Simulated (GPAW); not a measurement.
## NiI2 monolayer: a ladder in the plane-wave cutoff

Wanted: the cheapest choice of the plane-wave cutoff that holds the magnetic results of NiI2 monolayer.

Method: revPBE with U = 7.5 eV on Ni d; plane waves with GPAW's PAW setups, scalar-relativistic, in GPAW 26.7.0.

### 1. Set-up

The cell holds 3 atoms: 1 Ni and 2 I. Its edges and angles: a = 3.892 Å, b = 3.892 Å, c = 18.272 Å, α = 90.0°, β = 90.0°, γ = 120.0°. It derives from NiI2. one layer cut from the bulk crystal, unrelaxed, 15 A of vacuum. Vacuum lies along c.

### 2. Rung 1 (250 eV), start ferro +

The ladder starts at a low cutoff and climbs, to see from where on the results stand still.

Contents of order1.py:

```python
import json
import numpy as np
from ase import Atoms
from ase.parallel import paropen, parprint
from gpaw import GPAW

atoms = Atoms(['Ni', 'I', 'I'],
    cell=[[3.892, 0.0, 0.0],
         [-1.946, 3.370571, 0.0],
         [0.0, 0.0, 18.272333]],
    scaled_positions=[[0.0, 0.0, 0.5],
         [0.666667, 0.333333, 0.589543],
         [0.333333, 0.666667, 0.410457]],
    pbc=True,
    magmoms=[2.0, 0.0, 0.0])
atoms.calc = GPAW(mode={'name': 'pw', 'ecut': 250},
    xc='revPBE',
    kpts={'size': (6, 6, 1), 'gamma': True},
    occupations={'name': 'fermi-dirac', 'width': 0.05},
    convergence={'density': 1e-05, 'energy': 1e-05},
    maxiter=200,
    setups={'Ni': ':d,7.5'},
    symmetry={'tolerance': 1e-4},
    txt='order1.txt')
e = atoms.get_potential_energy(force_consistent=True)
res = {'free_energy': e, 'energy_sigma0': atoms.get_potential_energy(), 'fermi_energy': atoms.calc.get_fermi_level()}
res['moments'] = atoms.get_magnetic_moments().tolist()
res['total'] = atoms.get_magnetic_moment()
parprint('site moments (muB):', np.round(res['moments'], 3))
parprint(f"total moment: {res['total']:.3f} muB")
parprint(f'free energy: {e:.6f} eV')
atoms.calc.write('order1.gpw')
with paropen('results.json', 'w') as f:
    json.dump(res, f)
```

The run is started by

```
$ OMP_NUM_THREADS=1 mpirun -n 2 gpaw python order1.py > order1.log
```

Numbers of over 12 decimals in the logs are rounded to 6 here.

The program printed:

```text
site moments (muB): [1.748 0.069 0.069]
total moment: 2.000 muB
free energy: -7.832578 eV

--- order1.txt ---
Input parameters:
  mode=PW(ecut=250),
  convergence={'density': 1e-05, 'energy': 1e-05},
  kpts=MonkhorstPack(size=(6, 6, 1), gamma=True),
  maxiter=200,
  occupations=Occupations(name='fermi-dirac', width=0.05),
  setups={'Ni': ':d,7.5'},
  symmetry=Symmetry(tolerance=0.0001),
  xc=XC(name='revPBE')

Diagonalizing LCAO Hamiltonian
Converting LCAO to pw mode

             I

       Ni
         I

Atoms  # Å, Bohr magnetons
|   | symbol |         x |        y |         z |    initial magnetic moments |
|---|--------|-----------|----------|-----------|-----------------------------|
| 0 |     Ni |  0.000000 | 0.000000 |  9.136166 | ( 0.0000,  0.0000,  2.0000) |
| 1 |      I |  1.946002 | 1.123523 | 10.772326 | ( 0.0000,  0.0000,  0.0000) |
| 2 |      I | -0.000002 | 2.247048 |  7.500007 | ( 0.0000,  0.0000,  0.0000) |

Unit cell  # Å
| periodic |         x |        y |         z |   lengths |     angles |
|----------|-----------|----------|-----------|-----------|------------|
|      yes |  3.892000 | 0.000000 |  0.000000 |  3.892000 |  90.000000 |
|      yes | -1.946000 | 3.370571 |  0.000000 |  3.892000 |  90.000000 |
|      yes |  0.000000 | 0.000000 | 18.272333 | 18.272333 | 119.999999 |

Number of symmetries: 12

BZ-sampling:
  Number of BZ points: 36
  Number of IBZ points: 7

  Monkhorst-Pack size: [6, 6, 1]
  Monkhorst-Pack shift: [0.083333, 0.083333, 0.0]

Plane wave coefficients: 2163
Cutoff: 250.0 eV

Spin-components: 2 (collinear spins)
Bands:           20
Projectors:      16
Spin-degeneracy: 1
Datatype:        complex128

Parallelization:
  kpt:    2
  domain: 1
  band:   1

Density:
  Valence electrons: 30.0
  Components: 2
  Grid points: [15 15 70]
  Charge: 0.0  # |e|

Potential:
  Grid points: [15 15 70]

[... setups left out ...]
Reference energy: -428467.052146  # eV

eigensolver:
  PPCG
  Converge bands: occupied
  niter=2

density mixing:
  MSR1-Mixer
  Pratt-step length: 0.05
  Maximum mixing coefficient: 0.75
  Old densities: 10
  SVD Regularization: 0.005
  Good broyden scale: 1.0
  Trust region scale: 1.0
  Backstep threshold: 4.0
  History deletion threshold: 6.0
  Fourier metric: weight=20.0, sigma=0.015

occupation numbers:
  Fermi-Dirac:
    width: 0.0500  # eV

poisson solver:
  ecut: 2000.0  # eV

xc functional:
  name: revPBE with 2 nearest neighbor stencil

convergence criteria:
- Maximum integral of absolute [dens]ity change: 1e-05 electrons / valence electron
- Maximum [total energy] change in last 3 cyles: 1e-05 eV / valence electron
- Maximum integral of absolute [eigenst]ate change: 4e-08 eV^2 / valence electron
maximum number of iterations: 200

SCF iterations
|iter     |      energy | eigst |  dens |  magmom |
|---------|-------------|-------|-------|---------|
|iter:   1|       0s |   -7.097406 | -0.51 |       |  +2.0008|
|iter:   2|       1s |   -5.456163 | -1.55 | -0.78 |  +1.9484|
|iter:   3|       1s |   -5.471522 | -1.52 | -0.92 |  +1.9232|
|iter:   4|       2s |   -5.986001 | -1.91 | -1.35 |  +1.9286|
|iter:   5|       2s |   -7.367886 | -1.34 | -1.43 |  +1.9830|
|iter:   6|       3s |   -7.761254 | -1.86 | -1.84 |  +1.9773|
|iter:   7|       3s |   -7.826255 | -2.49 | -1.78 |  +1.9448|
|iter:   8|       4s |   -7.830517 | -3.10 | -1.99 |  +1.9453|
|iter:   9|       4s |   -7.832088 | -2.90 | -2.22 |  +1.9694|
|iter:  10|       5s |   -7.832271 | -3.64 | -2.71 |  +1.9932|
|iter:  11|       5s |   -7.832461 | -4.20 | -2.73 |  +2.0019|
|iter:  12|       6s |   -7.832511c| -4.47 | -2.90 |  +2.0034|
|iter:  13|       6s |   -7.832520c| -5.04 | -3.50 |  +2.0009|
|iter:  14|       7s |   -7.832549c| -5.44 | -3.80 |  +2.0004|
|iter:  15|       7s |   -7.832576c| -5.31 | -3.98 |  +1.9995|
|iter:  16|       7s |   -7.832577c| -6.04 | -4.25 |  +1.9998|
|iter:  17|       8s |   -7.832578c| -6.41 | -4.69 |  +2.0000|
|iter:  18|       8s |   -7.832578c| -6.74 | -5.20c|  +2.0000|
|iter:  19|       9s |   -7.832578c| -6.98 | -5.81c|  +2.0000|
|iter:  20|       9s |   -7.832578c| -7.26 | -6.34c|  +2.0000|
|iter:  21|      10s |   -7.832578c| -7.47c| -6.77c|  +2.0000|

Converged in 21 steps
Energy contributions relative to reference atoms: (reference = -428467.052146)

Energy contributions:
  Kinetic:          48.166924
  Coulomb:         -41.340537
  Zero:             -0.063669
  External:          0.000000
  Xc:              -14.595296
  Entropy:          -0.000000
  Spinorbit:         0.000000
  ----------------------------
  Free energy:      -7.832578
  Extrapolated:     -7.832578

dipole moment: (-3.917628, -6.785532, 0.000163)  # |e|*Ang

Total magnetic moment: (0.000000, 0.000000, 2.000000)

Local magnetic moments
|        x |        y |        z |
|----------|----------|----------|
| 0.000000 | 0.000000 | 1.748160 |  # Ni   0
| 0.000000 | 0.000000 | 0.068778 |  # I    1
| 0.000000 | 0.000000 | 0.068778 |  # I    2

Fermi level: -0.911
Eigenvalues  # (at kpt = [0.000, 0.000, 0.000])
| band index |      eig [eV] | occ [0-1] |      eig [eV] | occ [0-1] |
|------------|---------------|-----------|---------------|-----------|
|          0 |       -67.340 |     1.000 |       -65.152 |     1.000 |
|        ... |               |           |               |           |
|          7 |        -8.568 |     1.000 |        -7.339 |     1.000 |
|          8 |        -8.397 |     1.000 |        -5.722 |     1.000 |
|          9 |        -8.396 |     1.000 |        -3.334 |     1.000 |
|         10 |        -5.958 |     1.000 |        -2.846 |     1.000 |
|         11 |        -3.417 |     1.000 |        -2.843 |     1.000 |
|         12 |        -2.162 |     1.000 |        -2.065 |     1.000 |
|         13 |        -2.162 |     1.000 |        -2.065 |     1.000 |
|         14 |        -1.986 |     1.000 |         1.061 |     0.000 |
|         15 |        -1.986 |     1.000 |         1.066 |     0.000 |
|         16 |         1.952 |     0.000 |         2.107 |     0.000 |
|         17 |         3.084 |     0.000 |         3.145 |     0.000 |
|         18 |         3.249 |     0.000 |         3.301 |     0.000 |
|         19 |         3.288 |     0.000 |         3.314 |     0.000 |

Gap: 2.731 eV
Transition (v -> c):
  (s=0, k=0, n=15, [0.00, 0.00, 0.00]) -> (s=1, k=2, n=14, [0.33, -0.17, 0.00])
Direct/indirect transitions are different
Direct gap: 2.809 eV
Transition at: (s=0->1, k=1, n=15, [0.17, 0.00, 0.00])
```

Run time: 12 s. Hardware: 2 MPI ranks of Arm Neoverse V2, shared host; peak memory 0.38 GiB.

Spin moment in the augmentation sphere by atom:

```tsv
atom	spin moment in the augmentation sphere (μB)
Ni1	1.75
I2	0.07
I3	0.07
```

Numbers from this step:

| Quantity | Value |
| --- | --- |
| magnetization | 2 μB |
| final state | ferromagnetic |

After 21 cycles the largest moment stands at 1.75 μB.

### 3. Rung 1 (250 eV), start antiferro q=(0,1/2,0) +-

The second start gives the energy difference between the two end states, the quantity that is followed up the ladder. Its q is in fractions of the reciprocal vectors of the first run's cell.

Contents of order2.py:

```python
import json
import numpy as np
from ase import Atoms
from ase.parallel import paropen, parprint
from gpaw import GPAW

atoms = Atoms(['Ni', 'Ni', 'I', 'I', 'I', 'I'],
    cell=[[3.892, 0.0, 0.0],
         [-3.892, 6.741142, 0.0],
         [0.0, 0.0, 18.272333]],
    scaled_positions=[[0.0, 0.0, 0.5],
         [0.0, 0.5, 0.5],
         [0.666667, 0.1666665, 0.589543],
         [0.666667, 0.6666665, 0.589543],
         [0.333333, 0.3333335, 0.410457],
         [0.333333, 0.8333335, 0.410457]],
    pbc=True,
    magmoms=[2.0, -2.0, 0.0, 0.0, 0.0, 0.0])
atoms.calc = GPAW(mode={'name': 'pw', 'ecut': 250},
    xc='revPBE',
    kpts={'size': (6, 3, 1), 'gamma': True},
    occupations={'name': 'fermi-dirac', 'width': 0.05},
    convergence={'density': 1e-05, 'energy': 1e-05},
    maxiter=200,
    setups={'Ni': ':d,7.5'},
    symmetry={'tolerance': 1e-4},
    txt='order2.txt')
e = atoms.get_potential_energy(force_consistent=True)
res = {'free_energy': e, 'energy_sigma0': atoms.get_potential_energy(), 'fermi_energy': atoms.calc.get_fermi_level()}
res['moments'] = atoms.get_magnetic_moments().tolist()
res['total'] = atoms.get_magnetic_moment()
parprint('site moments (muB):', np.round(res['moments'], 3))
parprint(f"total moment: {res['total']:.3f} muB")
parprint(f'free energy: {e:.6f} eV')
atoms.calc.write('order2.gpw')
with paropen('results.json', 'w') as f:
    json.dump(res, f)
```

The run is started by

```
$ OMP_NUM_THREADS=1 mpirun -n 2 gpaw python order2.py > order2.log
```

The program printed:

```text
site moments (muB): [ 1.752 -1.752  0.023 -0.023 -0.023  0.023]
total moment: -0.000 muB
free energy: -15.656933 eV

--- order2.txt ---
Input parameters:
  mode=PW(ecut=250),
  convergence={'density': 1e-05, 'energy': 1e-05},
  kpts=MonkhorstPack(size=(6, 3, 1), gamma=True),
  maxiter=200,
  occupations=Occupations(name='fermi-dirac', width=0.05),
  setups={'Ni': ':d,7.5'},
  symmetry=Symmetry(tolerance=0.0001),
  xc=XC(name='revPBE')

Diagonalizing LCAO Hamiltonian
Converting LCAO to pw mode

               I

         Ni      I
           I
            Ni
             I

Atoms  # Å, Bohr magnetons
|   | symbol |         x |        y |         z |    initial magnetic moments |
|---|--------|-----------|----------|-----------|-----------------------------|
| 0 |     Ni |  0.000000 | 0.000000 |  9.136166 | ( 0.0000,  0.0000,  2.0000) |
| 1 |     Ni | -1.946000 | 3.370571 |  9.136166 | ( 0.0000,  0.0000, -2.0000) |
| 2 |      I |  1.946002 | 1.123523 | 10.772326 | ( 0.0000,  0.0000,  0.0000) |
| 3 |      I |  0.000002 | 4.494094 | 10.772326 | ( 0.0000,  0.0000,  0.0000) |
| 4 |      I | -0.000002 | 2.247048 |  7.500007 | ( 0.0000,  0.0000,  0.0000) |
| 5 |      I | -1.946002 | 5.617619 |  7.500007 | ( 0.0000,  0.0000,  0.0000) |

Number of symmetries: 2

BZ-sampling:
  Number of BZ points: 18
  Number of IBZ points: 10

  Monkhorst-Pack size: [6, 3, 1]
  Monkhorst-Pack shift: [0.083333, 0.0, 0.0]

Plane wave coefficients: 4324
Cutoff: 250.0 eV

Spin-components: 2 (collinear spins)
Bands:           40
Projectors:      32
Spin-degeneracy: 1
Datatype:        complex128

Parallelization:
  kpt:    2
  domain: 1
[...]
Zero:             -0.127422
  External:          0.000000
  Xc:              -29.205920
  Entropy:          -0.000000
  Spinorbit:         0.000000
  ----------------------------
  Free energy:     -15.656933
  Extrapolated:    -15.656933

dipole moment: (-7.836700, -13.573443, 0.000327)  # |e|*Ang

Total magnetic moment: (0.000000, 0.000000, -0.000000)

Local magnetic moments
|        x |        y |         z |
|----------|----------|-----------|
| 0.000000 | 0.000000 |  1.752405 |  # Ni   0
| 0.000000 | 0.000000 | -1.752405 |  # Ni   1
| 0.000000 | 0.000000 |  0.023435 |  # I    2
| 0.000000 | 0.000000 | -0.023435 |  # I    3
| 0.000000 | 0.000000 | -0.023435 |  # I    4
| 0.000000 | 0.000000 |  0.023435 |  # I    5

Fermi level: -0.950
Eigenvalues  # (at kpt = [0.000, 0.000, 0.000])
| band index |      eig [eV] | occ [0-1] |      eig [eV] | occ [0-1] |
|------------|---------------|-----------|---------------|-----------|
|          0 |       -67.356 |     1.000 |       -67.356 |     1.000 |
|        ... |               |           |               |           |
|         22 |        -3.594 |     1.000 |        -3.594 |     1.000 |
|         23 |        -3.375 |     1.000 |        -3.375 |     1.000 |
|         24 |        -3.345 |     1.000 |        -3.345 |     1.000 |
|         25 |        -3.043 |     1.000 |        -3.043 |     1.000 |
[...]
|         35 |         3.300 |     0.000 |         3.300 |     0.000 |
|         36 |         3.361 |     0.000 |         3.361 |     0.000 |
|         37 |         4.050 |     0.000 |         4.050 |     0.000 |
|        ... |               |           |               |           |
|         39 |         4.836 |     0.000 |         4.836 |     0.000 |

Gap: 2.811 eV
Transition (v -> c):
  (s=0, k=1, n=29, [0.00, 0.33, 0.00]) -> (s=1, k=8, n=30, [0.50, 0.00, 0.00])
Direct/indirect transitions are different
Direct gap: 2.936 eV
Transition at: (s=1, k=0, n=29, [0.00, 0.00, 0.00])

[key lines of the parts left out:]
Converged in 25 steps
```

It took 67 s on 2 MPI ranks; peak memory 0.51 GiB.

Spin moment in the augmentation sphere by atom:

```tsv
atom	spin moment in the augmentation sphere (μB)
Ni1	1.75
Ni2	-1.75
I3	0.02
I4	-0.02
I5	-0.02
I6	0.02
```

Numbers from this step:

```yaml
magnetization: 0 μB
final_state: antiferromagnetic
```

This start lies +4.1 meV a seeded atom from the first; its largest moment is 1.75 μB.

### 4. Rung 2 (325 eV), start ferro +

order1.py is the script of step 2 with these lines changed:

```diff
@@ -15,3 +15,3 @@
     magmoms=[2.0, 0.0, 0.0])
-atoms.calc = GPAW(mode={'name': 'pw', 'ecut': 250},
+atoms.calc = GPAW(mode={'name': 'pw', 'ecut': 325},
     xc='revPBE',
```

The run is started by

```
$ OMP_NUM_THREADS=1 mpirun -n 2 gpaw python order1.py > order1.log
```

The program printed:

```text
site moments (muB): [1.748 0.069 0.069]
total moment: 2.000 muB
free energy: -8.010215 eV

--- order1.txt ---
Input parameters:
  mode=PW(ecut=325),
  convergence={'density': 1e-05, 'energy': 1e-05},
  kpts=MonkhorstPack(size=(6, 6, 1), gamma=True),
  maxiter=200,
  occupations=Occupations(name='fermi-dirac', width=0.05),
  setups={'Ni': ':d,7.5'},
  symmetry=Symmetry(tolerance=0.0001),
  xc=XC(name='revPBE')

[...]
|         17 |         3.087 |     0.000 |         3.148 |     0.000 |
|         18 |         3.272 |     0.000 |         3.322 |     0.000 |
|         19 |         3.296 |     0.000 |         3.326 |     0.000 |

Gap: 2.713 eV
Transition (v -> c):
  (s=0, k=0, n=15, [0.00, 0.00, 0.00]) -> (s=1, k=2, n=14, [0.33, -0.17, 0.00])
Direct/indirect transitions are different
Direct gap: 2.788 eV
Transition at: (s=0->1, k=1, n=15, [0.17, 0.00, 0.00])

[key lines of the parts left out:]
Free energy:      -8.010215
Converged in 22 steps
dipole moment: (-3.919007, -6.787919, 0.000163)  # |e|*Ang
Fermi level: -0.873
```

Wall time 20 s (2 MPI ranks); peak memory 0.44 GiB; 40 s of CPU time.

Numbers from this step:

```yaml
magnetization: 2 μB
final_state: ferromagnetic
largest_moment: 1.748 μB
```

The largest moment is that of rung 1, at 1.7 times its CPU time.

### 5. Rung 2 (325 eV), start antiferro q=(0,1/2,0) +-

order2.py is the script of step 3 with these lines changed:

```diff
@@ -18,3 +18,3 @@
     magmoms=[2.0, -2.0, 0.0, 0.0, 0.0, 0.0])
-atoms.calc = GPAW(mode={'name': 'pw', 'ecut': 250},
+atoms.calc = GPAW(mode={'name': 'pw', 'ecut': 325},
     xc='revPBE',
```

The run is started by

```
$ OMP_NUM_THREADS=1 mpirun -n 2 gpaw python order2.py > order2.log
```

The program printed:

```text
site moments (muB): [ 1.753 -1.753  0.024 -0.024 -0.024  0.024]
total moment: 0.000 muB
free energy: -16.012087 eV

--- order2.txt ---
Input parameters:
  mode=PW(ecut=325),
  convergence={'density': 1e-05, 'energy': 1e-05},
  kpts=MonkhorstPack(size=(6, 3, 1), gamma=True),
  maxiter=200,
  occupations=Occupations(name='fermi-dirac', width=0.05),
  setups={'Ni': ':d,7.5'},
  symmetry=Symmetry(tolerance=0.0001),
[...]
|         36 |         3.363 |     0.000 |         3.363 |     0.000 |
|         37 |         3.414 |     0.000 |         4.054 |     0.000 |
|        ... |               |           |               |           |
|         39 |         4.837 |     0.000 |         4.843 |     0.000 |

Gap: 2.815 eV
Transition (v -> c):
  (s=1, k=1, n=29, [0.00, 0.33, 0.00]) -> (s=1, k=8, n=30, [0.50, 0.00, 0.00])
Direct/indirect transitions are different
Direct gap: 2.931 eV
Transition at: (s=1, k=2, n=29, [0.17, -0.33, 0.00])

[key lines of the parts left out:]
Free energy:     -16.012087
Converged in 26 steps
dipole moment: (-7.839473, -13.578240, 0.000327)  # |e|*Ang
Fermi level: -0.916
```

Wall time 1.9 min (2 MPI ranks); peak memory 0.68 GiB; 3.9 min of CPU time.

Read from the output:

| Quantity | Value |
| --- | --- |
| magnetization | 0 μB |
| final state | antiferromagnetic |
| largest moment | 1.753 μB |

This start lies +4.2 meV a seeded atom from the first, a change of +0.1 meV since rung 1; its largest moment is 1.75 μB.

### 6. Rung 3 (400 eV), start ferro +

order1.py is the script of step 4 with these lines changed:

```diff
@@ -15,3 +15,3 @@
     magmoms=[2.0, 0.0, 0.0])
-atoms.calc = GPAW(mode={'name': 'pw', 'ecut': 325},
+atoms.calc = GPAW(mode={'name': 'pw', 'ecut': 400},
     xc='revPBE',
```

The run is started by

```
$ OMP_NUM_THREADS=1 mpirun -n 2 gpaw python order1.py > order1.log
```

The program printed:

```text
site moments (muB): [1.749 0.07  0.07 ]
total moment: 2.000 muB
free energy: -8.133347 eV

--- order1.txt ---
Input parameters:
  mode=PW(ecut=400),
  convergence={'density': 1e-05, 'energy': 1e-05},
  kpts=MonkhorstPack(size=(6, 6, 1), gamma=True),
  maxiter=200,
  occupations=Occupations(name='fermi-dirac', width=0.05),
  setups={'Ni': ':d,7.5'},
  symmetry=Symmetry(tolerance=0.0001),
  xc=XC(name='revPBE')

[...]
|         17 |         3.091 |     0.000 |         3.153 |     0.000 |
|         18 |         3.322 |     0.000 |         3.351 |     0.000 |
|         19 |         3.359 |     0.000 |         3.421 |     0.000 |

Gap: 2.698 eV
Transition (v -> c):
  (s=0, k=0, n=15, [0.00, 0.00, 0.00]) -> (s=1, k=2, n=14, [0.33, -0.17, 0.00])
Direct/indirect transitions are different
Direct gap: 2.772 eV
Transition at: (s=0->1, k=1, n=15, [0.17, 0.00, 0.00])

[key lines of the parts left out:]
Free energy:      -8.133347
Converged in 23 steps
dipole moment: (-3.919032, -6.787963, 0.000163)  # |e|*Ang
Fermi level: -0.884
```

It took 25 s on 2 MPI ranks; peak memory 0.48 GiB; 49 s of CPU time.

Numbers from this step:

| Item | Value |
| --- | --- |
| magnetization | 2 μB |
| final state | ferromagnetic |
| largest moment | 1.749 μB |

The largest moment is that of rung 2, at 1.2 times its CPU time.

### 7. Rung 3 (400 eV), start antiferro q=(0,1/2,0) +-

order2.py is the script of step 5 with these lines changed:

```diff
@@ -18,3 +18,3 @@
     magmoms=[2.0, -2.0, 0.0, 0.0, 0.0, 0.0])
-atoms.calc = GPAW(mode={'name': 'pw', 'ecut': 325},
+atoms.calc = GPAW(mode={'name': 'pw', 'ecut': 400},
     xc='revPBE',
```

The run is started by

```
$ OMP_NUM_THREADS=1 mpirun -n 2 gpaw python order2.py > order2.log
```

The program printed:

```text
site moments (muB): [ 1.753 -1.753  0.024 -0.024 -0.024  0.024]
total moment: 0.000 muB
free energy: -16.258312 eV

--- order2.txt ---
Input parameters:
  mode=PW(ecut=400),
  convergence={'density': 1e-05, 'energy': 1e-05},
  kpts=MonkhorstPack(size=(6, 3, 1), gamma=True),
  maxiter=200,
  occupations=Occupations(name='fermi-dirac', width=0.05),
  setups={'Ni': ':d,7.5'},
  symmetry=Symmetry(tolerance=0.0001),
[...]
|         36 |         3.364 |     0.000 |         3.364 |     0.000 |
|         37 |         3.506 |     0.000 |         3.456 |     0.000 |
|        ... |               |           |               |           |
|         39 |         4.842 |     0.000 |         4.842 |     0.000 |

Gap: 2.809 eV
Transition (v -> c):
  (s=1, k=1, n=29, [0.00, 0.33, 0.00]) -> (s=1, k=9, n=30, [0.50, 0.33, 0.00])
Direct/indirect transitions are different
Direct gap: 2.915 eV
Transition at: (s=1, k=3, n=29, [0.17, 0.00, 0.00])

[key lines of the parts left out:]
Free energy:     -16.258312
Converged in 27 steps
dipole moment: (-7.839529, -13.578343, 0.000327)  # |e|*Ang
Fermi level: -0.928
```

Run time: 2.6 min. Hardware: 2 MPI ranks; peak memory 0.77 GiB.

This step gave:

```yaml
magnetization: 0 μB
final_state: antiferromagnetic
largest_moment: 1.753 μB
```

This start lies +4.2 meV a seeded atom from the first, a change of +0.0 meV since rung 2; its largest moment is 1.75 μB.

(Continued in part 2 of 2.)

[Logs and program files are shortened in this print: banners, set-up blocks, solver, clock and traceback lines can be left out without a mark of their own.]

[Logs are printed without paths, hosts, clocks, repeated set-up lines and the standing remarks that a program may print on its own settings, such as how far it seeks lower states.]

[Hosts, paths, dates, database ids (printed as entryN), source tags and the programs' standing remarks are cut or masked in the printed files.]

[Where a cell is said to come from a database of computed structures, the database is the Materials Project.]
